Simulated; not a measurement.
## Offsets and T(E) for SrO/LiCl

Is the second crystal in SrO/LiCl a barrier for electrons, for holes, or both? The lead is SrO rock salt(001) and the layer set into it LiCl rock salt(001), on a common net of side 3.642 Å (-0.9 % and +0.0 % against typed lattice constants near PBE's). Layer spacings come from each crystal relaxed along the normal on that net, and the joins take the mean spacing. The first steps treat the bulk crystals alone. LDA has lattice constants of its own, so the true strain differs.

Method: LDA DFT, plane waves, PAW files, in the first sound run; inputs show where later runs differ.

### 1. The starting structure

It takes space group Fm-3m (No. 225, cubic). The conventional cell has a = 5.150 Å, b = 5.150 Å, c = 5.150 Å, α = 90.00°, β = 90.00°, γ = 90.00°. Nearest to Cl lie 6 Li at 2.57 to 2.58 Å. Li has 6 Cl at 2.57 to 2.58 Å nearest. Farther neighbours and most contacts between anions are not listed.

### 2. Relaxing along the normal, strain 0.0001, crystal LiCl rock salt(001)

The crystal is held to the common net and relaxed along the normal.

input.yaml

```yaml
crystal:
  lattice:
    - [3.642, 0.0, 0.0]
    - [0.0, 3.642, 0.0]
    - [0.0, 0.0, 5.1496039441]
  atoms:
    - { symbol: Cl, position: [0.0, 0.0, 0.0] }
    - { symbol: Li, position: [0.5, 0.5, 0.0] }
    - { symbol: Cl, position: [0.5, 0.5, 0.5] }
    - { symbol: Li, position: [0.0, 0.0, 0.5] }
kpoints:
  mp_grid: { grid: [6, 6, 6] }
scf:
  occupations: { method: fixed }
  max_iter: 120
hamiltonian:
  xc: lda
output: {}
relax:
  f_tol: 0.01
  max_steps: 40
  cell: { fix: [a, b, angles] }
```

Started as:

```sh
$ dft run input.yaml --threads 4 --pin off --max-ram 10240MiB --backend cpu --events-out ev --progress --plain --runs-dir out
```

Numbers of over 12 decimals in the logs are rounded to 6 here.

The program printed:

```text
Engine: dft, aarch64-unknown-linux-gnu
Pseudopotentials: kind: paw
Pseudopotential: Cl, paw, valence charge 7, recommended cutoff 420 eV (normal), Cl.paw
Pseudopotential: Li, paw, valence charge 3, recommended cutoff 420 eV (normal), Li.paw
Functional definition: SPW92
  exchange = slater_x
  correlation = pw_c
Crystal: 4 atoms, lattice volume = 68.305 Å³
Basis set: ecut = 420 eV, 1337 PW (Γ)
Bands: 14, of which v1, the nominal top of the filled ones, is band 10 counted from 1 (9 counted from 0)
Symmetry: 32 space group operations
Space group: I4/mmm (ITA 139), of the structure as read, at distance tolerance 4.1e-5 Å
k-points: 40 of 216
Non-local potential: Cl, projectors of the file, l = 0: 2, l = 1: 2, l = 2: 2
Non-local potential: Li, projectors of the file, l = 0: 3, l = 1: 2, l = 2: 1
PAW form: soft (Blöchl's): semilocal exchange-correlation on the pseudo side does not see the compensation charge
PAW frozen core: Cl, regenerated for the run's functional, and the local potential with it (the file was generated under x = pbe(κ = 0.804, μ = 0.219515), c = pbe(β = 0.066725))
PAW one-centre angular grid: Cl, 110 points (default); XC on 64 Gauss nodes
PAW one-centre angular grid: Li, 110 points (default); XC on 64 Gauss nodes
Initial density: superposition of atomic densities (neutral atoms: chi_scale 0, normalization atom), corrected by the library's trained network
Initial wavefunctions: pseudopotential atomic-orbital guess
Functional: x = slater, c = lda
SCF iter   1: F=—  HF=-2498.882594 eV  |F-HF|=—  |Δ(HF+E_count)|=         —  Δρ=6.94e-3  dr2=2.75e-2  ethr=1.77e-3  ⟨swp⟩=3.8  Hψ=2302  notcnv=0  defer=16
preconditioner: auto → none  [insulator: Δε(μ)=5.853 eV  Ē_g=12.598 eV  n_scr=14 (ndim 8)  ℏωp=18.0 eV  f_vac=0.000  ε∞_Penn≈3.0]
SCF iter   2: F=—  HF=-2498.867890 eV  |F-HF|=—  |Δ(HF+E_count)|=   1.47e-2  Δρ=3.02e-3  dr2=2.60e-3  ethr=1.38e-4  ⟨swp⟩=2.9  Hψ=1346  notcnv=0  defer=80
SCF iter   3: F=—  HF=-2498.865866 eV  |F-HF|=—  |Δ(HF+E_count)|=   2.02e-3  Δρ=7.15e-4  dr2=3.86e-4  ethr=1.30e-5  ⟨swp⟩=2.0  Hψ=1040  notcnv=0  defer=78
SCF iter   4: F=—  HF=-2498.865719 eV  |F-HF|=—  |Δ(HF+E_count)|=   1.47e-4  Δρ=8.97e-5  dr2=2.99e-6  ethr=1.93e-6  ⟨swp⟩=2.4  Hψ=937  notcnv=0  defer=6
SCF iter   5: F=—  HF=-2498.865713 eV  |F-HF|=—  |Δ(HF+E_count)|=   5.94e-6  Δρ=9.88e-6  dr2=4.13e-8  ethr=1.49e-8  ⟨swp⟩=2.5  Hψ=854  notcnv=0
SCF iter   6: F=-2498.865713 eV  HF=-2498.865713 eV  |F-HF|=3.64e-12  |Δ(HF+E_count)|=   1.60e-8  Δρ=7.33e-7  dr2=1.04e-10  ethr=2.07e-10  ⟨swp⟩=2.0  Hψ=1937  notcnv=0
SCF 1 converged in 6 iterations: F = -2498.865713 eV  dr2 = 1.04e-10
  greatest PAW one-centre occupation: 1.000 electrons in one spin orbital (limit 2), on the Li atom at site 3 (counted from 0), in its partial waves of l = 0
relax step   1: F+E_penalty+E_count = -2498.86571284 eV  Δ(F+E_penalty+E_count) = +0.000e0 eV  max|allowed force component| = 2.573e-30 eV/Å  Δτ_max = 0.0000 Å  P = -3.540 GPa  Ω = 68.305 Å³  fix = [a, b, alpha, beta, gamma]  reactions: a -3.540, b -3.540 GPa  (6 SCF iters, dr2 threshold 1.00e-7 eV, accepted)
Crystal: 4 atoms, lattice volume = 66.448 Å³
Basis set: ecut = 420 eV, 1297 PW (Γ)
Initial density: handed on by an earlier stage of this run
Initial wavefunctions: those handed on with the density
iter 1 solved again at ethr=5.32e-6 eV; its pass at ethr=3.10e-3 eV (dr2=1.06e-3 eV) is discarded
SCF iter   1: F=—  HF=-2498.899679 eV  |F-HF|=—  |Δ(HF+E_count)|=         —  Δρ=1.26e-3  dr2=1.21e-3  ethr=5.32e-6  ⟨swp⟩=2.0  Hψ=3285  notcnv=0  defer=38
automatic band count: iteration 1 solves 13 bands in place of 14: the levels show a gap, and the empty bands left out lie too high to hold charge; the band table lists the bands solved (type scf.n_extra_bands for more)
preconditioner: auto → none  [insulator: Δε(μ)=6.034 eV  Ē_g=12.454 eV  n_scr=14 (ndim 8)  ℏωp=18.2 eV  f_vac=0.000  ε∞_Penn≈3.1]
SCF iter   2: F=—  HF=-2498.899385 eV  |F-HF|=—  |Δ(HF+E_count)|=   2.94e-4  Δρ=5.64e-4  dr2=2.29e-4  ethr=5.32e-6  ⟨swp⟩=2.4  Hψ=786  notcnv=0  defer=20
SCF iter   3: F=—  HF=-2498.899353 eV  |F-HF|=—  |Δ(HF+E_count)|=   3.24e-5  Δρ=8.66e-5  dr2=4.76e-6  ethr=1.15e-6  ⟨swp⟩=2.0  Hψ=841  notcnv=0
SCF iter   4: F=-2498.899351 eV  HF=-2498.899352 eV  |F-HF|=1.07e-7  |Δ(HF+E_count)|=   1.14e-6  Δρ=2.57e-5  dr2=3.27e-7  ethr=2.00e-9  ⟨swp⟩=4.7  Hψ=1854  notcnv=0
SCF 2 converged in 4 iterations: F = -2498.899351 eV  dr2 = 3.27e-7
relax step   2: F+E_penalty+E_count = -2498.89935144 eV  Δ(F+E_penalty+E_count) = -3.364e-2 eV  max|allowed force component| = 8.258e-31 eV/Å  Δτ_max = 0.0000 Å  P = -2.768 GPa  Ω = 66.448 Å³  energy of the carried Pulay correction = +5.050e-5 eV  fix = [a, b, alpha, beta, gamma]  reactions: a -3.070, b -3.070 GPa  (4 SCF iters, dr2 threshold 4.00e-7 eV, accepted)
Crystal: 4 atoms, lattice volume = 63.518 Å³
Basis set: ecut = 420 eV, 1225 PW (Γ)
iter 1 solved again at ethr=1.66e-5 eV; its pass at ethr=3.10e-3 eV (dr2=3.31e-3 eV) is discarded
SCF iter   1: F=—  HF=-2498.911114 eV  |F-HF|=—  |Δ(HF+E_count)|=         —  Δρ=2.35e-3  dr2=3.83e-3  ethr=1.66e-5  ⟨swp⟩=2.1  Hψ=3459  notcnv=0  defer=35
automatic band count: iteration 1 solves 13 bands in place of 14: the levels show a gap, and the empty bands left out lie too high to hold charge; the band table lists the bands solved (type scf.n_extra_bands for more)
preconditioner: auto → none  [insulator: Δε(μ)=6.247 eV  Ē_g=12.643 eV  n_scr=14 (ndim 8)  ℏωp=18.6 eV  f_vac=0.000  ε∞_Penn≈3.2]
SCF iter   2: F=—  HF=-2498.910038 eV  |F-HF|=—  |Δ(HF+E_count)|=   1.08e-3  Δρ=1.00e-3  dr2=6.95e-4  ethr=1.66e-5  ⟨swp⟩=2.9  Hψ=849  notcnv=0  defer=29
SCF iter   3: F=—  HF=-2498.909878 eV  |F-HF|=—  |Δ(HF+E_count)|=   1.60e-4  Δρ=1.04e-4  dr2=3.59e-6  ethr=3.47e-6  ⟨swp⟩=2.5  Hψ=896  notcnv=0  defer=24
SCF iter   4: F=—  HF=-2498.909877 eV  |F-HF|=—  |Δ(HF+E_count)|=   9.64e-7  Δρ=1.19e-5  dr2=8.12e-8  ethr=2.00e-9  ⟨swp⟩=4.6  Hψ=1924  notcnv=0
SCF iter   5: F=-2498.909877 eV  HF=-2498.909877 eV  |F-HF|=8.49e-9  |Δ(HF+E_count)|=   1.77e-8  Δρ=3.67e-6  dr2=1.13e-8  ethr=4.06e-10  ⟨swp⟩=2.0  Hψ=1843  notcnv=0
SCF 3 converged in 5 iterations: F = -2498.909877 eV  dr2 = 1.13e-8
relax step   3: F+E_penalty+E_count = -2498.90987704 eV  Δ(F+E_penalty+E_count) = -1.053e-2 eV  max|allowed force component| = 7.704e-31 eV/Å  Δτ_max = 0.0000 Å  P = -0.997 GPa  Ω = 63.518 Å³  energy of the carried Pulay correction = +1.331e-4 eV  fix = [a, b, alpha, beta, gamma]  reactions: a -2.168, b -2.168 GPa  (5 SCF iters, dr2 threshold 4.00e-7 eV, accepted)
[...]
relax step   4: F+E_penalty+E_count = -2498.91369582 eV  Δ(F+E_penalty+E_count) = -3.819e-3 eV  max|allowed force component| = 7.981e-31 eV/Å  Δτ_max = 0.0000 Å  P = -1.643 GPa  Ω = 64.442 Å³  energy of the carried Pulay correction = +1.066e-4 eV  fix = [a, b, alpha, beta, gamma]  reactions: a -2.476, b -2.476 GPa  (4 SCF iters, dr2 threshold 4.00e-7 eV, accepted)
Initial wavefunctions: pseudopotential atomic-orbital guess (no wavefunctions were taken with the density)
iter 1 solved again at ethr=3.67e-8 eV; its pass at ethr=3.10e-3 eV (dr2=7.35e-6 eV) is discarded
SCF iter   1: F=—  HF=-2498.913588 eV  |F-HF|=—  |Δ(HF+E_count)|=         —  Δρ=3.42e-5  dr2=3.19e-7  ethr=3.67e-8  ⟨swp⟩=3.0  Hψ=3907  notcnv=0  defer=64
preconditioner: auto → none  [insulator: Δε(μ)=6.196 eV  Ē_g=12.892 eV  n_scr=14 (ndim 8)  ℏωp=18.5 eV  f_vac=0.000  ε∞_Penn≈3.1]
SCF iter   2: F=—  HF=-2498.913586 eV  |F-HF|=—  |Δ(HF+E_count)|=   2.00e-6  Δρ=1.57e-5  dr2=2.13e-8  ethr=1.60e-9  ⟨swp⟩=2.0  Hψ=851  notcnv=0  defer=4
SCF iter   3: F=—  HF=-2498.913586 eV  |F-HF|=—  |Δ(HF+E_count)|=   1.06e-8  Δρ=6.75e-6  dr2=3.63e-9  ethr=1.06e-10  ⟨swp⟩=1.0  Hψ=560  notcnv=0  defer=4
SCF iter   4: F=-2498.913586 eV  HF=-2498.913586 eV  |F-HF|=1.36e-12  |Δ(HF+E_count)|=   2.90e-9  Δρ=3.06e-7  dr2=1.72e-11  ethr=1.00e-12  ⟨swp⟩=3.3  Hψ=2349  notcnv=0
SCF 5 converged in 4 iterations: F = -2498.913586 eV  dr2 = 1.72e-11
relax step   5: F+E_penalty+E_count = -2498.91358625 eV  Δ(F+E_penalty+E_count) = +1.096e-4 eV  max|allowed force component| = 8.936e-31 eV/Å  Δτ_max = 0.0000 Å  P = -1.642 GPa  Ω = 64.442 Å³  fix = [a, b, alpha, beta, gamma]  reactions: a -2.475, b -2.475 GPa  stress off target by 2.46e-2 GPa on what of the cell is left free  SCF on the basis re-selected at this cell (its energy is not comparable with the rows above)  (4 SCF iters)
basis re-selected at this cell: Δ(F+E_penalty+E_count) = +1.096e-4 eV, ΔP = +0.001 GPa vs the last step (what re-selecting the basis moved, of the pressure what is left beyond the Pulay correction that the steps carried, after the strain that the cell walked since its last selection, with what the two solves' SCF thresholds leave and, on support functions, any second-order correction that the steps lacked; it is no m [...]
SCF converged after 4 iterations
Free energy (F): -2498.913586 eV
Harris-Foulkes:  -2498.913586 eV  (|F-HF|=1.36e-12)
Internal energy: -2498.913586 eV  (E = F + TS)
E sigma→0 (E₀):  -2498.913586 eV
Fermi energy:    1.958756 eV
--- Per-component energies (eV) ---
  E_band       = -199.911876
  E_kinetic    = 367.524387
  E_local      = -632.866646  (includes V_loc(G=0)·N_el)
  E_nonlocal   = -5.535344
  E_hartree    = 181.452755
  E_xc         = -234.432320
  E_vxc        = -272.390078  (∫ρ·V_xc dr)
  E_paw        = -1287.689787  (= ΣΔE_a)
  E_vpaw       = -19.549950  (= ΣTr[D̂ρ^β])
  E_aug_tail   = 0.000216  (compensation charges beyond the density's cutoff)
  E_ewald      = -887.747831
  E_core_change = 0.380983  (= ΣΔE_core)
  E_smearing   = -0.000000  (= −TS)
  E_closure    = 0.000000  (closes the sum)
  Σ components = -2498.913586   (vs F -2498.913586, Δ=0.00e0)
--- Forces (eV/Å), atoms counted from 1 ---
  atom   1  Cl     0.00000000    -0.00000000     0.00000000
  atom   2  Li    -0.00000000     0.00000000     0.00000000
  atom   3  Cl    -0.00000000    -0.00000000     0.00000000
  atom   4  Li    -0.00000000    -0.00000000     0.00000000
  max |Σ_I F_I| component: 1.50e-30 eV/Å
--- Stress (GPa, compression-positive) ---
       -2.474579       0.000000       0.000000
        0.000000      -2.474579       0.000000
        0.000000       0.000000       0.024583
  P = ⅓ Tr σ = -1.6415 GPa (-16.415 kbar)
--- Relaxed structure (4 steps of the walk, 4 accepted, 1 SCFs on fresh bases) ---
  F+E_penalty+E_count = -2498.91358625 eV   max|allowed force component| = 8.936e-31 eV/Å   (the final SCF, on the basis selected at the relaxed cell)
  cell:  # Å, volume = 64.4422 Å³
    - [3.642, 0, 0.0]
    - [0, 3.642, 0.0]
    - [0.0, 0.0, 4.858366]
  atoms:
    - { symbol: Cl, position: [0, 0, 0.0] }
    - { symbol: Li, position: [0.5, 0.5, 0.0] }
    - { symbol: Cl, position: [0.5, 0.5, 0.5] }
    - { symbol: Li, position: [0, 0, 0.5] }
```

The job ended after 2.4 s (4 threads of Arm Neoverse V1, shared host; peak memory 0.34 GiB).

The steps of the relaxation:

```csv
step,energy less that of the first step (eV),largest force component (eV/Å),pressure (GPa),volume (Å³)
1,0.0000,0.0000,-3.54,68.31
2,-0.0336,0.0000,-2.77,66.45
3,-0.0442,0.0000,-1.00,63.52
4,-0.0480,0.0000,-1.64,64.44
5*,-0.0479,0.0000,-1.64,64.44
```

Relaxation steps marked * repeat the geometry before them on a plane-wave basis chosen anew for their cell, so energy and pressure can jump there.

Forces are held to the 32 operations that the run works with; a distortion that breaks them can't arise in this run.

```csv
cell as run,before,after,change
a (Å),3.642,3.642,+0.0 %
b (Å),3.642,3.642,+0.0 %
c (Å),5.150,4.858,-5.7 %
volume (Å³/atom),17.08,16.11,-5.7 %
```

The relaxed structure:

```xyz
4
Lattice="3.6420 0.0000 0.0000 0.0000 3.6420 0.0000 0.0000 0.0000 4.8584" Properties=species:S:1:pos:R:3 pbc="T T T"
Cl    0.0000    0.0000    0.0000
Li    1.8210    1.8210    0.0000
Cl    1.8210    1.8210    2.4292
Li    0.0000    0.0000    2.4292
```

Numbers from this step:

- free energy: -2498.9136 eV
- Fermi energy: 1.959 eV
- pressure: -1.642 GPa

### 3. The bulk crystal and its band edges, strain 0.0001, crystal LiCl rock salt(001)

The band edges of this cell are searched, off the mesh as well.

input.yaml

```yaml
crystal:
  lattice:
    - [3.642, 0.0, 0.0]
    - [0.0, 3.642, 0.0]
    - [0.0, 0.0, 4.8583659112]
  atoms:
    - { symbol: Cl, position: [0.0, 0.0, 0.0] }
    - { symbol: Li, position: [0.5, 0.5, 0.0] }
    - { symbol: Cl, position: [0.5, 0.5, 0.5] }
    - { symbol: Li, position: [0.0, 0.0, 0.5] }
kpoints:
  mp_grid: { grid: [8, 8, 6] }
  band_path: { path: [VBM, CBM], npoints: 24 }
scf:
  occupations: { method: fixed }
  max_iter: 120
hamiltonian:
  xc: lda
output:
  eigenvalues: true
checkpoint:
  write: LiCl.run
  compress: false
  write_wavefunctions: false
```

The program printed:

```text
[...]
Crystal: 4 atoms, lattice volume = 64.442 Å³
Basis set: ecut = 420 eV, 1241 PW (Γ)
Bands: 14, of which v1, the nominal top of the filled ones, is band 10 counted from 1 (9 counted from 0)
Symmetry: 32 space group operations
[...]
k-points: 60 of 384
[...]
SCF iter   1: F=—  HF=-2498.930029 eV  |F-HF|=—  |Δ(HF+E_count)|=         —  Δρ=7.11e-3  dr2=2.54e-2  ethr=1.77e-3  ⟨swp⟩=3.8  Hψ=3447  notcnv=0  defer=27
[...]
SCF iter   6: F=-2498.913683 eV  HF=-2498.913683 eV  |F-HF|=2.82e-11  |Δ(HF+E_count)|=   2.74e-8  Δρ=9.59e-7  dr2=1.73e-10  ethr=3.00e-10  ⟨swp⟩=2.2  Hψ=3549  notcnv=0
SCF 1 converged in 6 iterations: F = -2498.913683 eV  dr2 = 1.73e-10
[...]
NSCF: frozen V_eff on 40 k-points
[...]
SCF converged after 6 iterations
Free energy (F): -2498.913683 eV
[...]
Internal energy: -2498.913683 eV  (E = F + TS)
E sigma→0 (E₀):  -2498.913683 eV
Fermi energy:    1.958686 eV
[...]
--- Band table (eV; the first three rows and the last of 60) ---
  k-point 0: bands = [... 6 lower, 0.5369, 1.7558, 1.9587, 1.9587, 8.1544, 9.5243, 9.5941, 13.3628]
  k-point 1: bands = [... 6 lower, 0.6192, 1.5411, 1.8475, 1.8475, 8.5062, 9.6587, 9.7563, 13.2245]
  k-point 2: bands = [... 6 lower, 0.8519, 0.9798, 1.5576, 1.5576, 9.4463, 10.0777, 10.2390, 12.0735]
  k-point 59: bands = [... 6 lower, -0.3688, -0.3688, 0.6080, 0.6080, 11.5563, 11.5563, 12.0363, 12.0363]
```

Elapsed: 1.9 s, on 4 threads; peak memory 0.33 GiB; 6.3 s of CPU time.

In the SCF lines HF is the Harris–Foulkes energy and dr2 the Hartree energy of the density residual, in eV; the loop may stop once dr2 is under the threshold and the program's other checks hold. Hψ counts applications of the Hamiltonian.

Numbers from this step:

| Property | Result |
| --- | --- |
| free energy | -2498.9137 eV |
| gap on the k-mesh | 6.196 eV |
| gap on path | 6.196 eV, by band count; negative where bands overlap |
| edge places on path | 0, 0 1/A along the path |

Levels at VBM (eV): -3.26, -1.42, -1.42, -0.20, 0.00, 0.00, 6.20, 7.57, 7.64.

The searched edges give 6.20 eV, as on the mesh.

[end of part 1 of 4]

[Logs are printed without paths, hosts, clocks, repeated set-up lines and the standing remarks that a program may print on its own settings, such as how far it seeks lower states.]

[Hosts, paths, dates, database ids (printed as entryN), source tags and the programs' standing remarks are cut or masked in the printed files.]
